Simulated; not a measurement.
# What ZnBr2 (model cell, started as rutile) distorts into, part 3 of 3

Aim: this structure of ZnBr2 (model cell, started as rutile) is to be tested for unstable modes, and one is followed downhill.

DFT PBEsol, scalar-relativistic, plane waves, PAW.

So far. Step 4 (The mode frozen in, largest atomic shift 0.22 Å): The run ends at a pressure of 0.31 GPa, with forces up to 0.16 eV/Å. Step 5 (Energy along the mode, all amplitudes (two of the runs …): The lowest of the steps tried is at 0.22 Å, 2.56 meV/atom below the parent; the bottom of the well need not coincide with a step. The relaxed cell has a, b, c = 3.632, 7.201, 6.171 Å (conventional setting).

The structure was built from a prototype and need not be the compound's stable phase.

## 7. Modes of the new phase

A relaxed structure may still be a saddle point, so its zone-centre modes are computed. The response to a homogeneous field gives the Born charges and the dielectric tensor, and its change with displacement the Raman tensors.

input.yaml

```yaml
crystal:
  lattice:
    - [6.1712977891, 0.0, 0.0]
    - [0.0, 7.2007180118, 0.0]
    - [0.0, 0.0, 3.6324093567]
  atoms:
    - { symbol: Zn, position: [-0.0544185754, -0.0645284854, 0.0] }
    - { symbol: Zn, position: [0.4455814246, 0.5645284854, 0.5] }
    - { symbol: Br, position: [0.2994539902, 0.3731001867, 0.0] }
    - { symbol: Br, position: [0.7499299998, 0.638485532, 0.0] }
    - { symbol: Br, position: [0.7994539902, 0.1268998133, 0.5] }
    - { symbol: Br, position: [0.2499299998, 0.861514468, 0.5] }
kpoints:
  mp_grid: { grid: [4, 4, 6] }
hamiltonian:
  xc: pbesol
scf:
  occupations: { method: fixed }
output:
  eigenvalues: true
phonons:
  method: dfpt
  dielectric: true
  rigid_motions: translations
  raman: true
```

Started as:

```bash
dft run input.yaml --threads 8 --pin off --max-ram 14336MiB --backend cpu --events-out ev --progress --plain --runs-dir out
```

Numbers of over 12 decimals in the logs are rounded to 6 here.

Log:

```text
[...]
Crystal: 6 atoms, lattice volume = 161.416 Å³
Basis set: ecut = 420 eV, 3093 PW (Γ), exchange–correlation on 96×100×60 points (8 copies of the dense FFT grid, shifted against one another)
Bands: 32, of which v1, the nominal top of the filled ones, is band 26 counted from 1 (25 counted from 0)
Symmetry: 4 space group operations
k-points: 52 of 96 (irreducible under 1 space group operation, time reversal used)
[...]
SCF iter   1: F=—  HF=-17512.321023 eV  |F-HF|=—  |Δ(HF+E_count)|=         —  Δρ=3.12e-3  dr2=1.51e-2  ethr=1.77e-3  ⟨swp⟩=6.6  Hψ=7733  notcnv=0  defer=207
[...]
SCF iter  10: F=-17512.317331 eV  HF=-17512.317331 eV  |F-HF|=2.91e-11  |Δ(HF+E_count)|=  2.55e-10  Δρ=9.74e-8  dr2=1.70e-11  ethr=1.00e-12  ⟨swp⟩=15.2  Hψ=12661  notcnv=0
SCF 1 converged in 10 iterations: F = -17512.317331 eV  dr2 = 1.70e-11
[...]
Bands: 27, of which v1, the nominal top of the filled ones, is band 26 counted from 1 (25 counted from 0)
k-points: 45
[...]
Eigensolver: Dense (45 Hₖ)
SCF iter   1: F=—  HF=-17512.284010 eV  |F-HF|=—  |Δ(HF+E_count)|=         —  Δρ=2.17e-4  dr2=2.90e-5  ethr=1.00e-1
[...]
SCF iter   7: F=-17512.284028 eV  HF=-17512.284028 eV  |F-HF|=9.46e-11  |Δ(HF+E_count)|=   1.01e-9  Δρ=1.47e-7  dr2=5.15e-11  ethr=1.32e-12
SCF 1 converged in 7 iterations: F = -17512.284028 eV  dr2 = 5.15e-11
[...]
SCF converged after 10 iterations
Free energy (F): -17512.317331 eV
[...]
Internal energy: -17512.317331 eV  (E = F + TS)
E sigma→0 (E₀):  -17512.317331 eV
Fermi energy:    3.042967 eV
[...]
--- Band table (eV; the first three rows and the last of 52) ---
  k-point 0: bands = [... 22 lower, 2.6262, 2.8858, 2.9314, 2.9641, 5.5741, 7.6133, 8.4254, 9.3081, ... 2 higher]
  k-point 1: bands = [... 22 lower, 2.0989, 2.3173, 2.6994, 2.9713, 6.3987, 8.1541, 9.0198, 9.1719, ... 2 higher]
  k-point 2: bands = [... 22 lower, 2.0177, 2.2444, 2.3703, 2.8693, 6.5664, 7.6482, 9.1516, 9.5167, ... 2 higher]
  k-point 51: bands = [... 22 lower, 2.2220, 2.2220, 2.5056, 2.5056, 6.4625, 6.4625, 8.9819, 8.9819, ... 2 higher]
[...]
ASR residual: 1.507e-4 → 0.000e0 eV/Å²; symmetrization residual: 8.789e-5 eV/Å²
  ASR residual per site (eV/Å²): 1.03e-4 1.03e-4 1.51e-4 1.38e-4 1.51e-4 1.38e-4
[...]
ε∞ (high-frequency dielectric tensor):
        4.145602     0.000000     0.000000
        0.000000     3.936308     0.000000
        0.000000     0.000000     4.593006
[...]
Born effective charges Z* (e; rows j = field, columns β = displacement):
    site 0:
         2.09651    0.34516    0.00000
        -0.22558    1.93470    0.00000
        -0.00000    0.00000    2.75237
    site 1:
         2.09651   -0.34516   -0.00000
         0.22558    1.93470    0.00000
         0.00000    0.00000    2.75237
    site 2:
        -0.74277   -0.20295   -0.00000
        -0.34451   -0.99881   -0.00000
        -0.00000   -0.00000   -1.46431
    site 3:
        -1.35374   -0.68044   -0.00000
        -0.50046   -0.93589   -0.00000
        -0.00000   -0.00000   -1.28805
    site 4:
        -0.74277    0.20295    0.00000
         0.34451   -0.99881   -0.00000
         0.00000   -0.00000   -1.46431
    site 5:
        -1.35374    0.68044    0.00000
         0.50046   -0.93589   -0.00000
         0.00000   -0.00000   -1.28805
  Z* charge neutrality: 4.495e-3 e pre-enforcement
[...]
optical modes at Γ without the LO–TO term, one row a degenerate level:
      ω (cm⁻¹)  modes    IR ((D/Å)²/amu)  static Raman (Å⁴/amu)  depolarisation
        -15.34      1             0.0000                 0.0426           0.750
         42.94      1             0.0198                 5.0807           0.414
         44.67      1             0.7456                 7.0993           0.750
         61.90      1             0.0529                 5.5766           0.750
         71.85      1             0.0000                 1.8940           0.750
         73.95      1             2.0733                 2.2589           0.367
         82.44      1             0.0068                 3.9212           0.750
        113.36      1             0.0006                53.0520           0.016
        149.82      1             0.0333                 1.1906           0.750
        159.40      1             2.7421                28.1162           0.059
        163.14      1             6.7970                 1.1886           0.750
        164.42      1             0.0000                 1.4117           0.750
        191.91      1             1.7637                 6.1722           0.750
        197.61      1             2.1159                 3.0581           0.750
        219.49      1             0.0182                39.3834           0.006
  optical modes at Γ + LO–TO along q̂ = [1.0000, 0.0000, 0.0000]:
      ω (cm⁻¹)  modes    IR ((D/Å)²/amu)  static Raman (Å⁴/amu)  depolarisation
        -15.34      1             0.0000                 0.0426           0.750
         43.16      1             0.0019                 5.1636           0.379
         44.67      1             0.7456                 7.0993           0.750
         61.90      1             0.0529                 5.5766           0.750
         71.85      1             0.0000                 1.8940           0.750
         82.44      1             0.0068                 3.9212           0.750
         98.63      1             0.7822                 1.8472           0.627
        113.37      1             0.0010                53.7942           0.016
        149.82      1             0.0333                 1.1906           0.750
        163.14      1             6.7970                 1.1886           0.750
        164.42      1             0.0000                 1.4117           0.750
        190.98      1             3.9842                28.2495           0.097
        191.91      1             1.7637                 6.1722           0.750
        197.61      1             2.1159                 3.0581           0.750
        219.78      1             0.0847                44.5424           0.008
  optical modes at Γ + LO–TO along q̂ = [0.0000, 1.0000, 0.0000]:
      ω (cm⁻¹)  modes    IR ((D/Å)²/amu)  static Raman (Å⁴/amu)  depolarisation
        -15.34      1             0.0000                 0.0426           0.750
         42.94      1             0.0198                 5.0807           0.414
         44.67      1             0.7456                 7.0993           0.750
         62.92      1             0.0271                 5.6271           0.750
         71.85      1             0.0000                 1.8940           0.750
         73.95      1             2.0733                 2.2589           0.367
         82.54      1             0.0037                 3.7914           0.750
        113.36      1             0.0006                53.0520           0.016
        150.02      1             0.0099                 1.3425           0.750
        159.40      1             2.7421                28.1162           0.059
[...]
optical modes at Γ + LO–TO along q̂ = [0.0000, 0.0000, 1.0000]:
      ω (cm⁻¹)  modes    IR ((D/Å)²/amu)  static Raman (Å⁴/amu)  depolarisation
[...]
61.90      1             0.0529                 5.5766           0.750
         71.85      1             0.0000                 1.8940           0.750
         73.95      1             2.0733                 2.2589           0.367
         82.44      1             0.0068                 3.9212           0.750
        113.36      1             0.0006                53.0520           0.016
        149.82      1             0.0333                 1.1906           0.750
        159.40      1             2.7421                28.1162           0.059
        164.42      1             0.0000                 1.4117           0.750
        191.91      1             1.7637                 6.1722           0.750
        197.61      1             2.1159                 3.0581           0.750
        217.13      1             7.3258                 0.0003           0.750
        219.49      1             0.0182                39.3834           0.006
```

Run time: 3.3 min. Hardware: 8 threads of Intel Xeon 6975P-C (Granite Rapids), shared host; peak memory 3.3 GiB.

This step gave:

```
sum-rule residual before enforcement                    : 1.51e-4 eV/Å²
miss of the charge sum rule                             : 0.004495 e
estimated error of the dielectric tensor                : 0.02245
estimated error of the Born charges                     : 0.02769 e
point group                                             : mm2
highest optical mode at the zone centre (no LO-TO term) : 219.5 cm⁻¹
lowest optical zone-centre mode                         : -15.34 cm⁻¹
mean high-frequency dielectric constant                 : 4.225
largest Born charge (third of the trace)                : 2.261 e
top of the zone-centre spectrum with the field          : 226.4 cm⁻¹
```

Without the LO-TO term. Patterns of degenerate modes are one choice out of their space. The modes at Γ (shares of kinetic energy by element, %) (negative means imaginary):

```csv
mode,frequency (cm⁻¹),symmetry,Zn %,Br %
1,-15.3,A2,39,61
2,0.0,acoustic,29,71
3,0.0,acoustic,29,71
4,0.0,acoustic,29,71
5,42.9,A1,10,90
6,44.7,B1,9,91
7,61.9,B2,15,85
8,71.8,A2,7,93
9,74.0,A1,55,45
10,82.4,B2,15,85
11,113.4,A1,29,71
12,149.8,B2,58,42
13,159.4,A1,21,79
14,163.1,B1,62,38
15,164.4,A2,55,45
16,191.9,B2,43,57
17,197.6,B2,39,61
18,219.5,A1,56,44
```

Displacements in mode 1 (-15.3 cm⁻¹), the largest set to 1:
```
Zn1  0.00  0.00  0.90
Zn2  0.00  0.00 -0.90
Br3  0.00  0.00 -1.00
Br4  0.00  0.00  0.25
Br5  0.00  0.00  1.00
Br6  0.00  0.00 -0.25
```

Displacements in mode 5 (42.9 cm⁻¹), the largest set to 1:
```
Zn1  0.18 -0.51  0.00
Zn2  0.18  0.51  0.00
Br3 -0.66  1.00  0.00
Br4  0.51 -0.70  0.00
Br5 -0.66 -1.00  0.00
Br6  0.51  0.70  0.00
```

Optical modes at the zone centre, without and with the macroscopic field of the longitudinal modes; each column is sorted by frequency, so a row need not hold one and the same mode. Modes with and without the field, by row:

```csv
rank among optical modes,no field (cm⁻¹),"q along (1, 0, 0) (cm⁻¹)","q along (0, 1, 0) (cm⁻¹)","q along (0, 0, 1) (cm⁻¹)"
1,-15.3,-15.3,-15.3,-15.3
2,42.9,43.2,42.9,42.9
3,44.7,44.7,44.7,56.3
4,61.9,61.9,62.9,61.9
5,71.8,71.8,71.8,71.8
6,74,82.4,74,74
7,82.4,98.6,82.5,82.4
8,113.4,113.4,113.4,113.4
9,149.8,149.8,150,149.8
10,159.4,163.1,159.4,159.4
11,163.1,164.4,163.1,164.4
12,164.4,191,164.4,191.9
13,191.9,191.9,194.3,197.6
14,197.6,197.6,219.5,217.1
15,219.5,219.8,226.4,219.5
```

Born charge (rows field, columns displacement) (e), principal values of the symmetric part by kind of site:

```csv
atom,atoms with these values,low,middle,high,mean
Zn1,2,1.91,2.12,2.75,2.26
Br3,2,-1.46,-1.17,-0.57,-1.07
Br4,2,-1.77,-1.29,-0.52,-1.19
```

In full for Br4:

```
-1.35 -0.68  0.00
-0.50 -0.94  0.00
 0.00  0.00 -1.29
```

High-frequency dielectric tensor:

```
4.15 0.00 0.00
0.00 3.94 0.00
0.00 0.00 4.59
```

Transverse modes; imaginary modes are left out. Infrared lines, with heights relative to the strongest:

```csv
position (cm⁻¹),relative intensity
43,0.3
45,11
62,0.8
72,0.0
74,31
82,0.1
113,0.0
150,0.5
159,40
163,100
164,0.0
192,26
198,31
220,0.3
```

Activity x (w_L - w)^4 (n + 1)/w, 532 nm, 300 K; imaginary modes are left out; modes without the macroscopic field alone. Lines of the Raman spectrum (strongest = 100):

```csv
position (cm⁻¹),relative intensity
43,58
45,75
62,32
72,8.2
74,9.2
82,13
113,100
150,1.4
159,29
163,1.2
164,1.4
192,4.7
198,2.2
220,24
```

Before it was imposed, the acoustic sum rule was missed by 1.5e-4 eV/Å² and the charge sum rule by 0.0045 e. Small misses are needed for a sound result but don't prove that mesh and cutoff are converged. The lowest optical mode is imaginary, 15.3i cm⁻¹, so the energy falls along it.

The log warns of the k mesh: “the force constants stand on the 4×4×6 k-mesh, whose period is 10.93 times the interband length at k = (0.0000, 0.0000, 0.0000), direct gap 2.610 eV, under 14: take them and everything formed from them as unconverged”.

## 8. Results

```json
{
 "unstable mode of the parent": "q = (0, 0, 0), 46i cm⁻¹",
 "depth at the lowest point sampled": "2.56 meV/atom",
 "largest atomic shift at that point": "0.22 Å",
 "space group reached (within 0.01 Å)": "Pmn2_1",
 "energy gained over the parent (first relaxation, on the mesh of the frozen mode)": "26.1 meV/atom",
 "volume per atom, phase reached": "26.9 Å³",
 "gap on the k-mesh, phase reached": "2.53 eV",
 "lowest optical zone-centre mode, phase reached": "-15.3 cm⁻¹",
 "highest optical mode at the zone centre (no LO-TO term), phase reached": "219 cm⁻¹"
}
```

Along this mode the structure falls into Pmn2_1, 26.1 meV/atom below the parent. At the parent's cell the well is 2.556 meV/atom deep on the steps tried, with its lowest point at a shift of 0.22 Å. Relaxing atoms and cell changes the gain by +23.52 meV/atom against the lowest step (energies at zero smearing). Most of the total comes from this relaxation. The new phase still has an imaginary mode at the zone centre of its cell, so it is a saddle point on the way to a lower structure. Of the 6 patterns followed to their end from this parent, this one reaches the lowest energy. Each path keeps the symmetry of its pattern, so a lower phase may lie along a pattern not tried. With the field response the log warns that the k mesh is coarse for the force constants too, so the frequencies may not be converged. The q mesh is too sparse to interpolate, so only the solved wavevectors are given. The program warns that the interpolation holds no quadrupole term, so branches close to Γ can be off in this crystal. The starting cell was built on a prototype and not taken from a measurement, so the phase need not exist.

[Logs are printed without paths, hosts, clocks, repeated set-up lines and the standing remarks that a program may print on its own settings, such as how far it seeks lower states.]

[Hosts, paths, dates, database ids (printed as entryN), source tags and the programs' standing remarks are cut or masked in the printed files.]
